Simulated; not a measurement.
**O on Al(100), bridge start, 2x2 cell: photoemission fingerprints**

What would XPS and UPS show for O on Al(100), bridge start, 2x2 cell?

Program: an electronic-structure code. Level of theory: DFT, PBE, plane-wave PAW, default files, scalar-relativistic. Results are calculated unless marked as measured.

### 1. The starting structure

The cell holds 5 atoms: 5 Al. Cell: a = 2.857 Å, b = 2.857 Å, c = 23.080 Å, α = 90.0°, β = 90.0°, γ = 90.0°. It derives from Al. Vacuum lies along c.

### 2. The clean face

The clean face is the reference for what the added atoms change.

input.yaml reads:

```yaml
crystal:
  lattice:
    - [2.856711396, 0.0, 0.0]
    - [0.0, 2.856711396, 0.0]
    - [0.0, 0.0, 23.08]
  atoms:
    - { symbol: Al, position: [0.0, 0.0, 0.675043328] }
    - { symbol: Al, position: [0.5, 0.5, 0.587521664] }
    - { symbol: Al, position: [0.0, 0.0, 0.5] }
    - { symbol: Al, position: [0.5, 0.5, 0.412478336] }
    - { symbol: Al, position: [0.0, 0.0, 0.324956672] }
kpoints:
  mp_grid: { grid: [14, 14, 1] }
scf:
  occupations: { method: fermi_dirac, width: 0.05 }
  n_extra_bands: 12
hamiltonian:
  xc: pbe
  pseudopotentials: { kind: paw }
output:
  forces: true
  write_potential: true
  volumetric_format: []
  dos:
    projected: true
    de: 0.05
    e_range: [-30, 12]
    method: { smearing: { sigma: 0.1, scheme: gaussian } }
efield:
  axis: 3
  dipole_correction: true
relax:
  f_tol: 0.03
  max_steps: 50
  constraints: [{ sites: [2, 3, 4] }]
```

Run with:

```
dft run input.yaml --threads 4 --pin off --max-ram 12288MiB --backend cpu --events-out ev --progress --plain --runs-dir out
```

Numbers of over 12 decimals in the logs are rounded to 6 here.

The log of the run:

```text
scf.n_extra_bands = 12 over 8 filled bands (N_el = 15.0): the run solves 20 bands
Engine: dft, aarch64-unknown-linux-gnu
Pseudopotentials: kind: paw
Pseudopotential: Al, paw, valence charge 3, recommended cutoff 420 eV (normal), Al.paw
Functional definition: PBE
  parameter kappa = 0.804
  parameter beta = 0.066725
  exchange = pbe_x(kappa = kappa, mu = beta*pi^2/3)
  correlation = pbe_c(beta = beta)
Crystal: 5 atoms, lattice volume = 188.351 Å³
Basis set: ecut = 420 eV, 3697 PW (Γ), exchange–correlation on 40×40×320 points (8 copies of the dense FFT grid, shifted against one another)
Bands: 20, of which v1, the nominal top of the filled ones, is band 8 counted from 1 (7 counted from 0)
Symmetry: 8 space group operations
k-points: 36 of 196
Non-local potential: Al, projectors of the file, l = 0: 2, l = 1: 2, l = 2: 1
PAW form: soft (Blöchl's): semilocal exchange-correlation on the pseudo side does not see the compensation charge
PAW one-centre angular grid: Al, 110 points (default); XC on 64 Gauss nodes
Initial density: superposition of atomic densities (neutral atoms: chi_scale 0, normalization atom), corrected by the library's trained network
Initial wavefunctions: pseudopotential atomic-orbital guess
Functional: x = pbe(κ = 0.804, μ = 0.219515), c = pbe(β = 0.066725)
SCF iter   1: F=—  HF=-2686.563468 eV  |F-HF|=—  |Δ(HF+E_count)|=         —  Δρ=1.00e-3  dr2=5.78e-3  ethr=1.77e-3  p=-0.000 e·Å  D=-1.46e-14 V/Å  ΔV_dip=0.00 eV  dr2_dipole=6.12e-7  V_vac-E_F(+/−)=4.17/4.17 eV  ⟨swp⟩=9.0  Hψ=5499  notcnv=0  defer=48
efield: sawtooth ramp at fractional position 0.9500 (placed from the atoms, in the widest stretch of the axis that holds none; the zero of the levels goes with the place), width 0.1000; the density the first Hamiltonian is built on has a dipole p = -0.000 e·Å; the dipole correction subtracts the counter field D = -1.46e-14 V/Å, which shifts the + side's vacuum level by +0.00 eV against the − side's; the planar-averaged density in the ramp window peaks in size at 1.2e-4 e/Å³
preconditioner: auto → LDOS  [metal: Δε(μ)=0.010 eV  Ē_g=8.641 eV  σ=0.050 eV  W_gap=0.05  n_scr=12 (ndim 8)  ℏωp=10.5 eV  f_vac=0.443  D(μ)=3.04/eV (n_scr^D=12)  β→1.0]
SCF iter   2: F=—  HF=-2686.563273 eV  |F-HF|=—  |Δ(HF+E_count)|=   1.95e-4  Δρ=3.86e-4  dr2=6.46e-4  ethr=3.85e-5  p=-0.000 e·Å  D=-7.08e-7 V/Å  ΔV_dip=0.00 eV  dr2_dipole=4.81e-7  V_vac-E_F(+/−)=4.29/4.29 eV  ⟨swp⟩=2.9  Hψ=1506  notcnv=0  defer=140
SCF iter   3: F=—  HF=-2686.563384 eV  |F-HF|=—  |Δ(HF+E_count)|=   1.11e-4  Δρ=1.05e-4  dr2=1.30e-4  ethr=4.31e-6  p=-0.000 e·Å  D=-2.58e-6 V/Å  ΔV_dip=0.00 eV  dr2_dipole=2.83e-8  V_vac-E_F(+/−)=4.29/4.29 eV  ⟨swp⟩=2.5  Hψ=892  notcnv=0  defer=140
iter 4 did not close the SCF: its close was put off for the readings that it lacked (scf_convergence_deferred on its scf_iter line)
SCF iter   4: F=-2686.563384 eV  HF=-2686.563380 eV  |F-HF|=4.02e-6  |Δ(HF+E_count)|=   3.75e-6  Δρ=3.29e-5  dr2=3.48e-6  ethr=8.69e-7  p=0.000 e·Å  D=7.74e-7 V/Å  ΔV_dip=-0.00 eV  dr2_dipole=1.32e-9  V_vac-E_F(+/−)=4.28/4.28 eV  ⟨swp⟩=2.3  Hψ=771  notcnv=0  defer=139
iter 5 did not close the SCF: its close was put off for the readings that it lacked (scf_convergence_deferred on its scf_iter line)
SCF iter   5: F=-2686.563385 eV  HF=-2686.563385 eV  |F-HF|=2.34e-7  |Δ(HF+E_count)|=   4.92e-6  Δρ=6.50e-6  dr2=1.37e-7  ethr=2.32e-8  p=0.000 e·Å  D=6.46e-8 V/Å  ΔV_dip=-0.00 eV  dr2_dipole=1.14e-10  V_vac-E_F(+/−)=4.28/4.28 eV  ⟨swp⟩=2.5  Hψ=993  notcnv=0  defer=139
SCF iter   6: F=-2686.563385 eV  HF=-2686.563385 eV  |F-HF|=5.95e-9  |Δ(HF+E_count)|=   2.63e-7  Δρ=1.50e-6  dr2=1.34e-8  ethr=9.15e-10  p=0.000 e·Å  D=3.14e-7 V/Å  ΔV_dip=-0.00 eV  dr2_dipole=5.69e-11  V_vac-E_F(+/−)=4.28/4.28 eV  ⟨swp⟩=13.4  Hψ=5200  notcnv=0
SCF 1 converged in 6 iterations: F = -2686.563385 eV  dr2 = 1.34e-8
  greatest PAW one-centre occupation: 0.476 electrons in one spin orbital (limit 2), on the Al atom at site 4 (counted from 0), in its partial waves of l = 0
relax step   1: F+E_penalty+E_count = -2686.56338523 eV  Δ(F+E_penalty+E_count) = +0.000e0 eV  max|allowed force component| = 7.741e-2 eV/Å  Δτ_max = 0.0000 Å  (6 SCF iters, dr2 threshold 2.25e-5 eV, accepted)
Initial density: handed on by an earlier stage of this run
Initial wavefunctions: those handed on with the density
iter 1 solved again at ethr=1.84e-4 eV; its pass at ethr=3.10e-3 eV (dr2=2.76e-2 eV) is discarded
SCF iter   1: F=—  HF=-2686.567429 eV  |F-HF|=—  |Δ(HF+E_count)|=         —  Δρ=9.74e-4  dr2=2.57e-2  ethr=1.84e-4  p=0.000 e·Å  D=3.10e-7 V/Å  ΔV_dip=-0.00 eV  dr2_dipole=6.62e-5  V_vac-E_F(+/−)=4.27/4.27 eV  ⟨swp⟩=2.0  Hψ=3077  notcnv=0  defer=165
efield: sawtooth ramp at fractional position 0.9500 (handed on by an earlier solve), width 0.1000; the density the first Hamiltonian is built on has a dipole p = 0.000 e·Å; the dipole correction subtracts the counter field D = 3.10e-7 V/Å, which shifts the + side's vacuum level by -0.00 eV against the − side's; the planar-averaged density in the ramp window peaks in size at 1.2e-6 e/Å³
preconditioner: auto → LDOS  [metal: Δε(μ)=0.017 eV  Ē_g=8.573 eV  σ=0.050 eV  W_gap=0.08  n_scr=12 (ndim 8)  ℏωp=10.5 eV  f_vac=0.437  D(μ)=3.34/eV (n_scr^D=12)  β→1.0]
SCF iter   2: F=—  HF=-2686.565454 eV  |F-HF|=—  |Δ(HF+E_count)|=   1.98e-3  Δρ=3.57e-4  dr2=1.93e-3  ethr=1.71e-4  p=0.000 e·Å  D=4.79e-4 V/Å  ΔV_dip=-0.01 eV  dr2_dipole=1.66e-4  V_vac-E_F(+/−)=4.28/4.29 eV  ⟨swp⟩=1.7  Hψ=616  notcnv=0  defer=165
SCF iter   3: F=—  HF=-2686.565228 eV  |F-HF|=—  |Δ(HF+E_count)|=   2.25e-4  Δρ=1.48e-4  dr2=2.77e-4  ethr=1.29e-5  p=0.001 e·Å  D=7.01e-4 V/Å  ΔV_dip=-0.02 eV  dr2_dipole=1.55e-5  V_vac-E_F(+/−)=4.27/4.29 eV  ⟨swp⟩=2.0  Hψ=888  notcnv=0  defer=165
SCF iter   4: F=—  HF=-2686.565211 eV  |F-HF|=—  |Δ(HF+E_count)|=   1.75e-5  Δρ=2.12e-5  dr2=3.01e-6  ethr=1.85e-6  p=0.001 e·Å  D=6.05e-4 V/Å  ΔV_dip=-0.01 eV  dr2_dipole=4.41e-8  V_vac-E_F(+/−)=4.27/4.29 eV  ⟨swp⟩=1.6  Hψ=613  notcnv=0  defer=165
SCF iter   5: F=—  HF=-2686.565542 eV  |F-HF|=—  |Δ(HF+E_count)|=   3.31e-4  Δρ=7.79e-6  dr2=4.04e-7  ethr=2.01e-8  p=0.001 e·Å  D=6.04e-4 V/Å  ΔV_dip=-0.01 eV  dr2_dipole=4.14e-8  V_vac-E_F(+/−)=4.27/4.29 eV  ⟨swp⟩=2.1  Hψ=932  notcnv=0  defer=165
SCF iter   6: F=-2686.565542 eV  HF=-2686.565542 eV  |F-HF|=7.24e-9  |Δ(HF+E_count)|=   1.49e-8  Δρ=1.95e-6  dr2=2.69e-8  ethr=6.67e-10  p=0.001 e·Å  D=6.12e-4 V/Å  ΔV_dip=-0.01 eV  dr2_dipole=1.06e-8  V_vac-E_F(+/−)=4.27/4.29 eV  ⟨swp⟩=15.1  Hψ=4861  notcnv=0
SCF 2 converged in 6 iterations: F = -2686.565542 eV  dr2 = 2.69e-8
  greatest PAW one-centre occupation: 0.477 electrons in one spin orbital (limit 2), on the Al atom at site 0 (counted from 0), in its partial waves of l = 0
relax step   2: F+E_penalty+E_count = -2686.56554158 eV  Δ(F+E_penalty+E_count) = -2.156e-3 eV  max|allowed force component| = 2.182e-2 eV/Å  Δτ_max = 0.0635 Å  (6 SCF iters, accepted)
NSCF: frozen V_eff on 36 k-points
the band table was solved once a step of the walk had ended and its energy, with any forces and stress, was formed, with the checks that follow a solve (6160 applications of the Hamiltonian). They found nothing against the state; the energy, forces and stress were not computed again (output.eigenvalues in the input reference)
WARN: The input density's exchange-correlation potential varies sharply where the density is thin. Do not read a vacuum level from v_tot or v_xc, or from such a field of the output density. On a cell that repeats whose density bears no net charge and no dipole along the vacuum's axis use v_es (v_loc + v_h of the components); under efield.dipole_correction with no amplitude use v_es + v_field, which holds any external [...]
SCF converged after 6 iterations
Free energy (F): -2686.565542 eV
Harris-Foulkes:  -2686.565542 eV  (|F-HF|=7.24e-9)
Internal energy: -2686.540505 eV  (E = F + TS)
E sigma→0 (E₀):  -2686.553023 eV
Entropy (-TS):   -0.025036 eV (-5.007 meV/atom)
Fermi energy:    1.121737 eV
Dipole field:    D = 0.000755 V/Å  (p = 0.000786 e·Å, saw-weighted, corrected)
Work function:   Φ+ = 4.2723 eV   Φ− = 4.2897 eV
Levels:          The Fermi level and band energies are counted from a zero that moves with the ramp; work functions are not
--- Per-component energies (eV) ---
  E_band       = -44.783108
  E_kinetic    = 108.490489
  E_local      = -2947.065158  (includes V_loc(G=0)·N_el)
  E_nonlocal   = 52.319272
  E_hartree    = 1450.174429
  E_xc         = -195.653782
  E_vxc        = -140.717444  (∫ρ·V_xc dr)
  E_paw        = -2336.479909  (= ΣΔE_a)
  E_vpaw       = -18.155421  (= ΣTr[D̂ρ^β])
  E_aug_tail   = -0.000011  (compensation charges beyond the density's cutoff)
  E_efield     = 0.000000  (sawtooth field / dipole correction)
  E_vefield    = -0.000208  (∫n·V_field dr)
  E_ewald      = 1181.674165
  E_smearing   = -0.025036  (= −TS)
  E_closure    = -0.000000  (closes the sum)
  Σ components = -2686.565542   (vs F -2686.565542, Δ=0.00e0)
--- Forces (eV/Å), atoms counted from 1 ---
  atom   1  Al    -0.00000000     0.00000000    -0.01418725
  atom   2  Al     0.00000000    -0.00000000     0.02182270
  atom   3  Al     0.00000000     0.00000000     0.08292747
  atom   4  Al    -0.00000000    -0.00000000    -0.00649635
  atom   5  Al    -0.00000000    -0.00000000    -0.08409900
  max |Σ_I F_I| component: 3.24e-5 eV/Å
--- Band table (eV; the first three rows and the last of 36) ---
  k-point 0: bands = [... 4 lower, -2.8504, -0.9852, 2.0760, 4.1664, 5.0401, 6.1710, 6.3111, 6.7111, ... 8 higher]
  k-point 1: bands = [... 4 lower, -2.7607, -0.8995, 2.1603, 4.2520, 5.0173, 5.1425, 5.8641, 6.2814, ... 8 higher]
  k-point 2: bands = [... 4 lower, -2.4922, -0.6429, 2.3760, 3.0957, 3.8695, 4.5609, 5.2711, 5.4119, ... 8 higher]
  k-point 35: bands = [... 4 lower, -0.1533, -0.0682, 0.6085, 0.7750, 0.7750, 1.0606, 2.1221, 2.4564, ... 8 higher]
--- Relaxed structure (2 steps of the walk, 2 accepted, 0 SCFs on fresh bases) ---
  F+E_penalty+E_count = -2686.56554158 eV   max|allowed force component| = 2.182e-2 eV/Å
  atoms:
    - { symbol: Al, position: [4.3180437505245866e-18, 0.0, 0.677794] }
    - { symbol: Al, position: [0.5, 0.5, 0.588761] }
    - { symbol: Al, position: [0.0, 0.0, 0.500000] }
    - { symbol: Al, position: [0.5, 0.5, 0.412478] }
    - { symbol: Al, position: [0.0, 0.0, 0.324957] }
```

Elapsed: 6.7 s, on 4 threads of Arm Neoverse V1, shared host; peak memory 0.46 GiB.

The steps of the relaxation:

| step | energy less that of the first step (eV) | largest force component (eV/Å) |
| --- | --- | --- |
| 1 | 0.0000 | 0.0774 |
| 2 | -0.0022 | 0.0218 |

The run keeps the 8 symmetry operations that it works with, so distortions that break them were not tested.

The atoms that moved most (Å):

| atom | dx | dy | dz | length |
| --- | --- | --- | --- | --- |
| Al1 | 0.000 | 0.000 | 0.063 | 0.063 |
| Al2 | 0.000 | 0.000 | 0.029 | 0.029 |

Numbers from this step:

- free energy: -2686.5655 eV
- energy at zero smearing: -2686.5530 eV
- smearing term TS: 0.02504 eV
- Fermi energy: 1.122 eV
- symmetry operations: 8
- zero of energy: Fermi level
- share of occupied states in no projected shell: 0.015 of the occupied states in the window
- DOS at the Fermi level: 3.269 states/eV/cell
- work function, upper face: 4.274 eV
- work function, lower face: 4.288 eV

Maxima picked by a test of local sharpness, so broad peaks and shoulders can be missing; peaks within 0.45 eV of a curve's cut are left out. Valence peaks, by row, the first 40 of 44 rows:

| photon energy (eV) | binding energy (eV) | height (% of the maximum within 13 eV) | main shell | its share (%) |
| --- | --- | --- | --- | --- |
| 21.2 | 7.45 | 46.94 | Al 3p | 50.27 |
| 21.2 | 6.05 | 63.27 | Al 3s | 50.15 |
| 21.2 | 5.05 | 67.82 | Al 3p | 50.69 |
| 21.2 | 3.8 | 80.53 | Al 3p | 50.61 |
| 21.2 | 3.2 | 83.22 | Al 3p | 53.92 |
| 21.2 | 2.5 | 89.36 | Al 3p | 54.75 |
| 21.2 | 1.8 | 100 | Al 3p | 60.85 |
| 21.2 | 0.8 | 99.81 | Al 3p | 61.6 |
| 40.8 | 7.45 | 38.49 | Al 3p | 51.69 |
| 40.8 | 6.05 | 53.87 | Al 3s | 50.04 |
| 40.8 | 5.05 | 59.03 | Al 3p | 52.07 |
| 40.8 | 3.8 | 75.12 | Al 3p | 54.74 |
| 40.8 | 3.2 | 76.35 | Al 3p | 57.74 |
| 40.8 | 2.45 | 85.31 | Al 3p | 58.59 |
| 40.8 | 1.8 | 97.69 | Al 3p | 65.16 |
| 40.8 | 0.75 | 100 | Al 3p | 68.63 |
| 250 | 7.45 | 46.38 | Al 3s | 54.34 |
| 250 | 6.05 | 63.05 | Al 3s | 55.08 |
| 250 | 5.05 | 67.74 | Al 3s | 54.02 |
| 250 | 3.8 | 81.44 | Al 3s | 53.55 |
| 250 | 3.2 | 83.3 | Al 3s | 50.3 |
| 250 | 2.45 | 90.07 | Al 3p | 50.68 |
| 250 | 1.8 | 100 | Al 3p | 56.9 |
| 250 | 0.8 | 99.92 | Al 3p | 58.31 |
| 1487 | 9.1 | 39.75 | Al 3s | 84.35 |
| 1487 | 8.1 | 51.25 | Al 3s | 82.22 |
| 1487 | 7.45 | 57.32 | Al 3s | 81.01 |
| 1487 | 6.1 | 75.57 | Al 3s | 80.76 |
| 1487 | 5 | 79.86 | Al 3s | 80.51 |
| 1487 | 3.85 | 93.56 | Al 3s | 81.44 |
| 1487 | 3.25 | 93.58 | Al 3s | 79.17 |
| 1487 | 2.5 | 97.16 | Al 3s | 78.57 |
| 1487 | 1.8 | 99.74 | Al 3s | 74.37 |
| 1487 | 0.8 | 100 | Al 3s | 75.04 |
| 9252 | 9.15 | 44.59 | Al 3s | 96.46 |
| 9252 | 8.15 | 55.41 | Al 3s | 95.79 |
| 9252 | 7.45 | 61.23 | Al 3s | 95.46 |
| 9252 | 6.1 | 79.6 | Al 3s | 95.34 |
| 9252 | 5 | 83.84 | Al 3s | 95.29 |
| 9252 | 3.85 | 98.63 | Al 3s | 95.62 |

From the Fermi level. The planar mean, electrostatic potential by z:

| z (Å) | planar mean, electrostatic potential (eV) |
| --- | --- |
| 0.0 | 4.28 |
| 0.5 | 4.28 |
| 1.0 | 4.29 |
| 1.5 | 4.29 |
| 2.0 | 4.29 |
| 2.5 | 4.29 |
| 3.0 | 4.29 |
| 3.5 | 4.29 |
| 4.0 | 4.28 |
| 4.5 | 4.26 |
| 5.0 | 4.20 |
| 5.5 | 3.96 |
| 6.0 | 3.14 |
| 6.5 | 0.550 |
| 7.0 | -4.66 |
| 7.5 | -5.87 |
| 8.0 | -5.09 |
| 8.5 | -2.11 |
| 9.0 | -5.07 |
| 9.5 | -6.06 |
| 10.0 | -5.30 |
| 10.5 | -2.17 |
| 11.0 | -4.97 |
| 11.5 | -6.07 |
| 12.0 | -5.36 |
| 12.5 | -2.04 |
| 13.0 | -4.61 |
| 13.5 | -6.03 |
| 14.0 | -5.55 |
| 14.5 | -2.19 |
| 15.0 | -4.14 |
| 15.5 | -5.84 |
| 16.0 | -5.41 |
| 16.5 | -0.962 |
| 17.0 | 2.67 |
| 17.5 | 3.81 |
| 18.0 | 4.15 |
| 18.5 | 4.24 |
| 19.0 | 4.26 |
| 19.5 | 4.27 |
| 20.0 | 4.27 |
| 20.5 | 4.27 |
| 21.0 | 4.27 |
| 21.5 | 4.27 |
| 22.0 | 4.27 |
| 22.5 | 4.28 |

The spectra weight each projected shell by its atomic cross section (Dirac–Hartree–Slater) and angular factor, for unpolarised light with the analyser at 45° from the beam. Broadening, on top of any smearing of the DOS itself: a Gaussian of 0.35 eV and a Lorentzian of 0.2 eV plus 0.03 times the binding energy (full widths), Fermi edge at 300 K. Each atom is damped by exp[−depth/(λ cos θ)], θ = 75° from the normal, λ from the universal curve. Curves are cut 10 eV under the photon energy, above any shell that the free atom's threshold puts out of reach, or at the lower edge of the window: 11.2 eV at 21.2 eV, 12.5 eV at 40.8 eV, 12.5 eV at 250 eV, 12.5 eV at 1486.7 eV and 12.5 eV at 9251.7 eV. Dipole terms alone, which is rough above 3 keV; no background, satellites or final-state effects.

How the area divides among the shells (%):

| shell | 21.2 eV | 40.8 eV | 250 eV | 1486.7 eV | 9251.7 eV |
| --- | --- | --- | --- | --- | --- |
| Al 3s | 45.7 | 41.5 | 49.8 | 79.1 | 95.0 |
| Al 3p | 54.3 | 58.5 | 50.2 | 20.9 | 5.0 |

Cross sections used, in Mb an electron:

| shell | 21.2 eV | 40.8 eV | 250 eV | 1486.7 eV | 9251.7 eV |
| --- | --- | --- | --- | --- | --- |
| Al 3s | 0.15 | 0.15 | 0.012 | 3.5e-4 | 2.9e-6 |
| Al 3p | 0.070 | 0.10 | 0.0061 | 4.0e-5 | 5.9e-8 |

At the Fermi level the DOS is 3.27 states/eV a cell, and on the broadened curves Al 3p holds 72 % of the total there.

(Continued in part 2 of 4.)

[Logs are printed without paths, hosts, clocks, repeated set-up lines and the standing remarks that a program may print on its own settings, such as how far it seeks lower states.]

[Hosts, paths, dates, database ids (printed as entryN), source tags and the programs' standing remarks are cut or masked in the printed files.]

[Maps of the electrostatic potential energy from the program leave out the sawtooth potential of an applied field or a dipole correction, so their vacuum need not be flat; work functions include it.]
